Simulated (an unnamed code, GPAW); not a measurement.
# 1T-MnS2 under 1T-ZrO2, AA' in an electric field

Aim: the dipole that a field along the normal induces in 1T-MnS2 under 1T-ZrO2, AA'.

Program: GPAW 26.7.0 and the unnamed code. Level of theory: unnamed-code plane waves; layer without images along its normal, relaxation of atoms and in-plane cell, with D3(BJ) dispersion, in the first sound run; inputs show where later runs differ. Results are calculated unless marked as measured.

Most raw output is cut from this account.

## (1) Starting point

The cell holds 6 atoms: 2 S, 1 Mn, 2 O and 1 Zr. Cell: a = 3.298 Å, b = 3.298 Å, c = 24.024 Å, α = 90.0°, β = 90.0°, γ = 120.0°. Regions: layer 1: 1T-MnS2, 3 atoms (2 S and 1 Mn); layer 2: 1T-ZrO2, 3 atoms (2 O and 1 Zr). Vacuum lies along c.

## (2) Relaxing the atoms

Forces are removed first; all later runs use this geometry.

Input file input.yaml:

```yaml
crystal:
  lattice:
    - [3.2979265, 0.0, 0.0]
    - [-1.64896325, 2.8560881288, 0.0]
    - [0.0, 0.0, 24.0239897592]
  atoms:
    - { symbol: S, position: [0.6666666667, 0.3333333333, 0.3330004749] }
    - { symbol: Mn, position: [0.0, 0.0, 0.3872719802], spin: 4.0 }
    - { symbol: S, position: [0.3333333333, 0.6666666667, 0.4415434856] }
    - { symbol: O, position: [0.6666666667, 0.3333333333, 0.5643374107] }
    - { symbol: Zr, position: [0.3333333333, 0.6666666667, 0.6156684679] }
    - { symbol: O, position: [0.0, 0.0, 0.6669995251] }
  periodic: [true, true, false]
magnetization:
  spin_polarized: true
kpoints:
  mp_grid: { grid: [12, 12, 1] }
hamiltonian:
  xc: pbe
  dispersion: d3bj
scf:
  occupations: { method: fermi_dirac, width: 0.05 }
relax:
  f_tol: 0.01
  max_steps: 90
  cell: {}
```

Started as:

```sh
dft run input.yaml --threads 4 --pin off --max-ram 8192MiB --backend cpu --events-out ev --progress --plain --runs-dir out
```

The job ended after 64 s (4 threads of Intel Xeon 6975P-C (Granite Rapids), shared host; peak memory 1 GiB).

The steps of the relaxation:

| step | energy less that of the first step (eV) | largest force component (eV/Å) | volume (Å³) |
| --- | --- | --- | --- |
| 1 | 0.0000 | 3.7614 | 375.33 |
| 2 | -1.0364 | 1.2831 | 373.26 |
| 3 | -1.1596 | 0.3968 | 365.94 |
| 4 | -1.1718 | 0.1542 | 369.27 |
| 5 | -1.1754 | 0.0383 | 370.64 |
| 6 | -1.1765 | 0.0232 | 370.13 |
| 7 | -1.1766 | 0.0152 | 370.22 |
| 8 | -1.1766 | 0.0015 | 370.26 |
| 9* | -1.1746 | 0.0015 | 370.26 |

Relaxation steps marked * repeat the geometry before them on a plane-wave basis chosen anew for their cell, so energy and pressure can jump there.

The run keeps the 6 symmetry operations that it works with, so distortions that break them were not tested.

| cell as run | before | after | change |
| --- | --- | --- | --- |
| a (Å) | 3.298 | 3.276 | -0.7 % |
| b (Å) | 3.298 | 3.276 | -0.7 % |

The atoms that moved most (Å, along periodic axes as changes of fractional coordinates times the final cell, across vacuum about the mean position):

| atom | dx | dy | dz | length |
| --- | --- | --- | --- | --- |
| O6 | 0.000 | 0.000 | -0.488 | 0.488 |
| S3 | 0.000 | 0.000 | 0.250 | 0.250 |
| Mn2 | 0.000 | 0.000 | 0.219 | 0.219 |
| Zr5 | 0.000 | 0.000 | -0.219 | 0.219 |
| S1 | 0.000 | 0.000 | 0.177 | 0.177 |
| O4 | 0.000 | 0.000 | 0.061 | 0.061 |

Final coordinates:

```cif
data_structure
_symmetry_space_group_name_H-M 'P 1'
_symmetry_Int_Tables_number 1
_cell_length_a 3.2756
_cell_length_b 3.2756
_cell_length_c 39.8480
_cell_angle_alpha 90.000
_cell_angle_beta 90.000
_cell_angle_gamma 120.000
_cell_volume 370.26
loop_
_atom_site_label
_atom_site_type_symbol
_atom_site_fract_x
_atom_site_fract_y
_atom_site_fract_z
_atom_site_occupancy
S1 S 0.66667 0.33333 0.20520 1
Mn2 Mn 0.00000 0.00000 0.23898 1
S3 S 0.33333 0.66667 0.27248 1
O4 O 0.66667 0.33333 0.34176 1
Zr5 Zr 0.33333 0.66667 0.36569 1
O6 O 0.00000 0.00000 0.38988 1
```

Numbers from this step:

```yaml
free_energy: -11029.2548 eV
smearing_term_ts: 0.008025 eV
magnetization: 2.865 μB
absolute_magnetization: 3.027 μB
site_moments: -0.006344, 2.637, -0.006988, 0.001949, 6.25e-5, 7.11e-5 μB
symmetry_operations: 6
```

Site moment by atom:

| atom | site moment (μB) |
| --- | --- |
| S1 | -0.01 |
| Mn2 | 2.64 |
| S3 | -0.01 |
| O4 | 0.00 |
| Zr5 | 0.00 |
| O6 | 0.00 |

The relaxation lowered the energy of the cell by 1.17 eV.

## (3) The slab's potential

With the geometry fixed, the planar mean of the potential gives the vacuum level on each side.

This step: GPAW, PAW setups; slab in vacuum (GPAW 26.7.0).

The cell differs from the one that the last finished run ended in (c 39.848 → 23.360 Å).

Input file run.py:

```python
import json
import numpy as np
from ase import Atoms
from gpaw import GPAW, PW

slab = Atoms(
    ['S', 'Mn', 'S', 'O', 'Zr', 'O'],
    positions=[
        [1.63778, 0.94557, 8.00000],
        [0.00000, -0.00000, 9.34630],
        [0.00000, 1.89115, 10.68101],
        [1.63778, 0.94557, 13.44190],
        [0.00000, 1.89115, 14.39530],
        [-0.00000, 0.00000, 15.35948]],
    cell=[[3.27556, -0.0, 0.0], [-1.63778, 2.83672, -0.0], [0.0, -0.0, 23.3595]],
    pbc=[True, True, False],
    magmoms=[0.0, 4.0, 0.0, 0.0, 0.0, 0.0])

slab.calc = GPAW(mode=PW(500), xc='PBE', kpts={'size': (12, 12, 1), 'gamma': True},
                 occupations={'name': 'fermi-dirac', 'width': 0.05}, nbands='140%',
                 convergence={'density': 1e-05}, maxiter=200,
                 poissonsolver={'dipolelayer': 'xy'},
                 symmetry={'tolerance': 1e-3}, txt='slab.txt')
result = {}
energy = slab.get_potential_energy()
fermi = slab.calc.get_fermi_level()
v = slab.calc.get_electrostatic_potential().mean((0, 1)) - fermi
n = slab.calc.get_pseudo_density().mean((0, 1))
L = slab.cell[2, 2]
z = np.arange(len(v)) * L / len(v)
low, high = slab.positions[:, 2].min(), slab.positions[:, 2].max()
below, above = np.interp([low - 5.8, high + 5.8], z, v)
slopes = [np.interp(x, z, np.gradient(v, z)) for x in (low - 5.8, high + 5.8)]
eps = np.array([[slab.calc.get_eigenvalues(k, s) for k in range(len(slab.calc.get_ibz_k_points()))]
                for s in range(slab.calc.get_number_of_spins())]) - fermi
top, bottom = eps[eps < 0].max(), eps[eps > 0].min()
dipole = slab.get_dipole_moment()[2]
print(f'energy {energy:.4f} eV, Fermi level {fermi:.4f} eV, dipole {dipole:.5f} e A')
print(f'potential 5.8 A off the faces, from the Fermi level: lower {below:.4f} eV, upper {above:.4f} eV')
print(f'slope of the potential there: lower {slopes[0]:.5f}, upper {slopes[1]:.5f} eV/A')
print(f'nearest levels on the mesh: {top:.4f} and {bottom:.4f} eV')
print('magnetic moment', round(slab.get_magnetic_moment(), 3))
result.update(energy=energy, fermi=fermi, dipole=dipole, below=below, above=above, slopes=slopes, edges=[top, bottom],
              z=z.tolist(), v=v.tolist(), n=n.tolist(), positions=slab.positions.tolist(),
              forces=slab.get_forces(apply_constraint=False).tolist(), moments=slab.get_magnetic_moments().tolist())
json.dump(result, open('result.json', 'w'))
```

Started as:

```sh
OMP_NUM_THREADS=1 OPENBLAS_NUM_THREADS=1 python run.py
```

This step gave:

| Quantity | Value |
| --- | --- |
| dipole along the normal | -0.003773 e·Å |
| levels nearest the Fermi level on the mesh | -0.07134, 0.01627 eV from the Fermi level |
| upper work function | 5.766 eV |
| lower work function | 5.702 eV |
| site moments | -0.008503, 2.736, -0.009326, 0.001561, 1.05e-4, 5.92e-5 μB |
| sum of the site moments | 2.720 μB |

The electrostatic potential energy of an electron (without an applied field's), less the Fermi level, planar mean oscillates, so the rows of the table below give means over windows of 1 Å about each position, cut where the curve ends. Its maxima inside the range that stand out by 2 % of the span (Å: eV): 8.7: -6.03, 10.0: -6.23, 12.2: 4.98. Its minima: 8.0: -17.6, 9.3: -12.3, 10.7: -17.7, 14.4: -22.0.

The electrostatic potential energy of an electron (without an applied field's), less the Fermi level, planar mean by z; means over each step:

| z (Å) | electrostatic potential energy of an electron (without an applied field's), less the Fermi level, planar mean (eV) |
| --- | --- |
| 0 | 5.71 |
| 1 | 5.70 |
| 2 | 5.70 |
| 3 | 5.70 |
| 4 | 5.70 |
| 5 | 5.69 |
| 6 | 5.56 |
| 7 | 2.65 |
| 8 | -12.3 |
| 9 | -9.07 |
| 10 | -8.98 |
| 11 | -8.97 |
| 12 | 4.31 |
| 13 | -1.69 |
| 14 | -16.3 |
| 15 | -13.9 |
| 16 | 1.54 |
| 17 | 5.63 |
| 18 | 5.76 |
| 19 | 5.77 |
| 20 | 5.77 |
| 21 | 5.77 |
| 22 | 5.77 |
| 23 | 5.76 |

The pseudo valence density, planar mean by z:

z (Å), pseudo valence density, planar mean (e/Å³) and a bar:
```
        4       0.00 
        5       0.00 
        6       0.00 
        7       0.11 ###
        8       0.39 ###########
        9       1.10 ##############################
       10       0.56 ###############
       11       0.39 ###########
       12       0.06 ##
       13       0.39 ###########
       14       0.87 ########################
       15       0.81 ######################
       16       0.20 #####
       17       0.01 
       18       0.00
```

Site moment by atom:

| atom | site moment (μB) |
| --- | --- |
| S1 | -0.01 |
| Mn2 | 2.74 |
| S3 | -0.01 |
| O4 | 0.00 |
| Zr5 | 0.00 |
| O6 | 0.00 |

Force by atom:

| atom | x (eV/Å) | y (eV/Å) | z (eV/Å) | size |
| --- | --- | --- | --- | --- |
| S1 | 0.000 | 0.000 | -0.171 | 0.171 |
| Mn2 | 0.000 | 0.000 | -0.044 | 0.044 |
| S3 | 0.000 | 0.000 | 0.058 | 0.058 |
| O4 | 0.000 | 0.000 | 0.180 | 0.180 |
| Zr5 | 0.000 | 0.000 | 0.109 | 0.109 |
| O6 | 0.000 | 0.000 | -0.174 | 0.174 |

The potential is flat to 4.2e-4 eV/Å where it is read, so the vacuum is wide enough. The geometry is the other program's minimum (found with a dispersion term); here the largest force on a free atom is 0.18 eV/Å.

## (4) In a field

A uniform field along the normal polarises the slab; the atoms stay fixed, so this is the electronic response alone.

run.py, as its differences from that of step 3:

```diff
@@ -4,2 +4,3 @@
 from gpaw import GPAW, PW
+from gpaw.external import ConstantElectricField
 
@@ -22,2 +23,3 @@
                  poissonsolver={'dipolelayer': 'xy'},
+                 external=ConstantElectricField(-0.2, [0, 0, 1]),
                  symmetry={'tolerance': 1e-3}, txt='slab.txt')
```

Numbers from this step:

| Quantity | Value |
| --- | --- |
| dipole along the normal | -0.08309 e·Å |
| levels nearest the Fermi level on the mesh | -0.07084, 0.01584 eV from the Fermi level |
| site moments | -0.009430, 2.736, -0.008550, 0.001496, 1.37e-4, 5.51e-5 μB |
| potential below the slab, the applied field's own ramp left out | 4.761 eV from the Fermi level |
| potential above the slab, the applied field's own ramp left out | 6.380 eV from the Fermi level |

The electrostatic potential energy of an electron (without an applied field's), less the Fermi level, planar mean oscillates, so the rows of the table below give means over windows of 1 Å about each position, cut where the curve ends. Its maxima inside the range that stand out by 2 % of the span (Å: eV): 8.7: -6.63, 10.0: -6.57, 12.2: 5.00, 21.9: 6.38. Its minima: 8.0: -18.4, 9.3: -12.7, 10.7: -17.9, 14.4: -21.6.

The electrostatic potential energy of an electron (without an applied field's), less the Fermi level, planar mean by z; means over each step:

| z (Å) | electrostatic potential energy of an electron (without an applied field's), less the Fermi level, planar mean (eV) |
| --- | --- |
| 0 | 5.07 |
| 1 | 4.76 |
| 2 | 4.76 |
| 3 | 4.76 |
| 4 | 4.76 |
| 5 | 4.75 |
| 6 | 4.63 |
| 7 | 1.77 |
| 8 | -13.0 |
| 9 | -9.61 |
| 10 | -9.32 |
| 11 | -9.12 |
| 12 | 4.30 |
| 13 | -1.60 |
| 14 | -16.1 |
| 15 | -13.5 |
| 16 | 2.10 |
| 17 | 6.24 |
| 18 | 6.37 |
| 19 | 6.38 |
| 20 | 6.38 |
| 21 | 6.38 |
| 22 | 6.38 |
| 23 | 6.27 |

Force by atom:

| atom | x (eV/Å) | y (eV/Å) | z (eV/Å) | size |
| --- | --- | --- | --- | --- |
| S1 | 0.000 | -0.001 | -0.160 | 0.160 |
| Mn2 | 0.000 | 0.000 | -0.068 | 0.068 |
| S3 | 0.000 | 0.001 | 0.070 | 0.070 |
| O4 | 0.000 | 0.000 | 0.268 | 0.268 |
| Zr5 | 0.000 | 0.000 | -0.070 | 0.070 |
| O6 | 0.000 | 0.000 | -0.085 | 0.085 |

The dipole is now -0.0831 e Å, against -0.0038 in the run without a field.

## (5) Field on

run.py, as its differences from that of step 4:

```diff
@@ -23,3 +23,3 @@
                  poissonsolver={'dipolelayer': 'xy'},
-                 external=ConstantElectricField(-0.2, [0, 0, 1]),
+                 external=ConstantElectricField(-0.1, [0, 0, 1]),
                  symmetry={'tolerance': 1e-3}, txt='slab.txt')
```

Numbers from this step:

```
dipole along the normal                                         : -0.04318 e·Å
levels nearest the Fermi level on the mesh                      : -0.07107, 0.01598 eV from the Fermi level
site moments                                                    : -0.008971, 2.736, -0.008923, 0.001523, 1.22e-4, 5.68e-5 μB
potential below the slab, the applied field's own ramp left out : 5.231 eV from the Fermi level
potential above the slab, the applied field's own ramp left out : 6.073 eV from the Fermi level
```

The electrostatic potential energy of an electron (without an applied field's), less the Fermi level, planar mean by z:

| z (Å) | electrostatic potential energy of an electron (without an applied field's), less the Fermi level, planar mean (eV) |
| --- | --- |
| 0.0 | 5.65 |
| 0.5 | 5.23 |
| 1.0 | 5.23 |
| 1.5 | 5.23 |
| 2.0 | 5.23 |
| 2.5 | 5.23 |
| 3.0 | 5.23 |
| 3.5 | 5.23 |
| 4.0 | 5.23 |
| 4.5 | 5.23 |
| 5.0 | 5.22 |
| 5.5 | 5.21 |
| 6.0 | 5.14 |
| 6.5 | 4.80 |
| 7.0 | 3.15 |
| 7.5 | -4.21 |
| 8.0 | -17.8 |
| 8.5 | -7.72 |
| 9.0 | -9.13 |
| 9.5 | -11.6 |
| 10.0 | -6.40 |
| 10.5 | -15.3 |
| 11.0 | -9.55 |
| 11.5 | 1.93 |
| 12.0 | 4.77 |
| 12.5 | 4.65 |
| 13.0 | 0.230 |
| 13.5 | -11.9 |
| 14.0 | -15.5 |
| 14.5 | -21.1 |
| 15.0 | -11.9 |
| 15.5 | -7.84 |
| 16.0 | 3.37 |
| 16.5 | 5.60 |
| 17.0 | 5.99 |
| 17.5 | 6.05 |
| 18.0 | 6.07 |
| 18.5 | 6.07 |
| 19.0 | 6.07 |
| 19.5 | 6.07 |
| 20.0 | 6.07 |
| 20.5 | 6.07 |
| 21.0 | 6.07 |
| 21.5 | 6.07 |
| 22.0 | 6.07 |
| 22.5 | 6.07 |
| 23.0 | 6.03 |

Force by atom:

| atom | x (eV/Å) | y (eV/Å) | z (eV/Å) | size |
| --- | --- | --- | --- | --- |
| S1 | 0.000 | -0.001 | -0.165 | 0.165 |
| Mn2 | 0.000 | 0.000 | -0.056 | 0.056 |
| S3 | 0.000 | 0.001 | 0.064 | 0.064 |
| O4 | 0.000 | 0.000 | 0.224 | 0.224 |
| Zr5 | 0.000 | 0.000 | 0.020 | 0.020 |
| O6 | 0.000 | 0.000 | -0.129 | 0.129 |

The dipole is now -0.0432 e Å, against -0.0038 in the run without a field.

## (6) In a field

run.py, as its differences from that of step 5:

```diff
@@ -23,3 +23,3 @@
                  poissonsolver={'dipolelayer': 'xy'},
-                 external=ConstantElectricField(-0.1, [0, 0, 1]),
+                 external=ConstantElectricField(-0.05, [0, 0, 1]),
                  symmetry={'tolerance': 1e-3}, txt='slab.txt')
```

## (7) Field on

run.py, as its differences from that of step 6:

```diff
@@ -23,3 +23,3 @@
                  poissonsolver={'dipolelayer': 'xy'},
-                 external=ConstantElectricField(-0.05, [0, 0, 1]),
+                 external=ConstantElectricField(0.05, [0, 0, 1]),
                  symmetry={'tolerance': 1e-3}, txt='slab.txt')
```

The electrostatic potential energy of an electron (without an applied field's), less the Fermi level, planar mean oscillates, so the rows of the table below give means over windows of 1 Å about each position, cut where the curve ends. Its maxima inside the range that stand out by 2 % of the span (Å: eV): 8.7: -5.89, 10.0: -6.14, 12.2: 4.98. Its minima: 8.0: -17.5, 9.3: -12.2, 10.7: -17.7, 14.4: -22.0.

The electrostatic potential energy of an electron (without an applied field's), less the Fermi level, planar mean by z; means over each step:

| z (Å) | electrostatic potential energy of an electron (without an applied field's), less the Fermi level, planar mean (eV) |
| --- | --- |
| 0 | 5.88 |
| 1 | 5.94 |
| 2 | 5.94 |
| 3 | 5.94 |
| 4 | 5.94 |
| 5 | 5.93 |
| 6 | 5.80 |
| 7 | 2.87 |
| 8 | -12.1 |
| 9 | -8.94 |
| 10 | -8.89 |
| 11 | -8.93 |
| 12 | 4.31 |
| 13 | -1.72 |
| 14 | -16.4 |
| 15 | -14.0 |
| 16 | 1.40 |
| 17 | 5.48 |
| 18 | 5.61 |
| 19 | 5.61 |
| 20 | 5.61 |
| 21 | 5.61 |
| 22 | 5.61 |
| 23 | 5.64 |

## (8) In a field

run.py, as its differences from that of step 7:

```diff
@@ -23,3 +23,3 @@
                  poissonsolver={'dipolelayer': 'xy'},
-                 external=ConstantElectricField(0.05, [0, 0, 1]),
+                 external=ConstantElectricField(0.1, [0, 0, 1]),
                  symmetry={'tolerance': 1e-3}, txt='slab.txt')
```

Electrostatic potential energy of an electron (without an applied field's), less the Fermi level, planar mean against z:

| z (Å) | electrostatic potential energy of an electron (without an applied field's), less the Fermi level, planar mean (eV) |
| --- | --- |
| 0.0 | 5.82 |
| 0.5 | 6.17 |
| 1.0 | 6.17 |
| 1.5 | 6.17 |
| 2.0 | 6.17 |
| 2.5 | 6.17 |
| 3.0 | 6.17 |
| 3.5 | 6.17 |
| 4.0 | 6.17 |
| 4.5 | 6.17 |
| 5.0 | 6.17 |
| 5.5 | 6.15 |
| 6.0 | 6.07 |
| 6.5 | 5.72 |
| 7.0 | 4.03 |
| 7.5 | -3.40 |
| 8.0 | -17.1 |
| 8.5 | -7.08 |
| 9.0 | -8.60 |
| 9.5 | -11.2 |
| 10.0 | -6.07 |
| 10.5 | -15.1 |
| 11.0 | -9.40 |
| 11.5 | 2.00 |
| 12.0 | 4.78 |
| 12.5 | 4.61 |
| 13.0 | 0.139 |
| 13.5 | -12.1 |
| 14.0 | -15.7 |
| 14.5 | -21.4 |
| 15.0 | -12.3 |
| 15.5 | -8.34 |
| 16.0 | 2.81 |
| 16.5 | 5.01 |
| 17.0 | 5.38 |
| 17.5 | 5.44 |
| 18.0 | 5.46 |
| 18.5 | 5.46 |
| 19.0 | 5.46 |
| 19.5 | 5.46 |
| 20.0 | 5.46 |
| 20.5 | 5.46 |
| 21.0 | 5.46 |
| 21.5 | 5.46 |
| 22.0 | 5.46 |
| 22.5 | 5.46 |
| 23.0 | 5.50 |

The dipole is now 0.0367 e Å, against -0.0038 in the run without a field.

## (9) Field on

run.py, as its differences from that of step 8:

```diff
@@ -23,3 +23,3 @@
                  poissonsolver={'dipolelayer': 'xy'},
-                 external=ConstantElectricField(0.1, [0, 0, 1]),
+                 external=ConstantElectricField(0.2, [0, 0, 1]),
                  symmetry={'tolerance': 1e-3}, txt='slab.txt')
```

(Part 1 of 2 ends here.)

[Logs are printed without paths, hosts, clocks, repeated set-up lines and the standing remarks that a program may print on its own settings, such as how far it seeks lower states.]

[Hosts, paths, dates, database ids (printed as entryN), source tags and the programs' standing remarks are cut or masked in the printed files.]
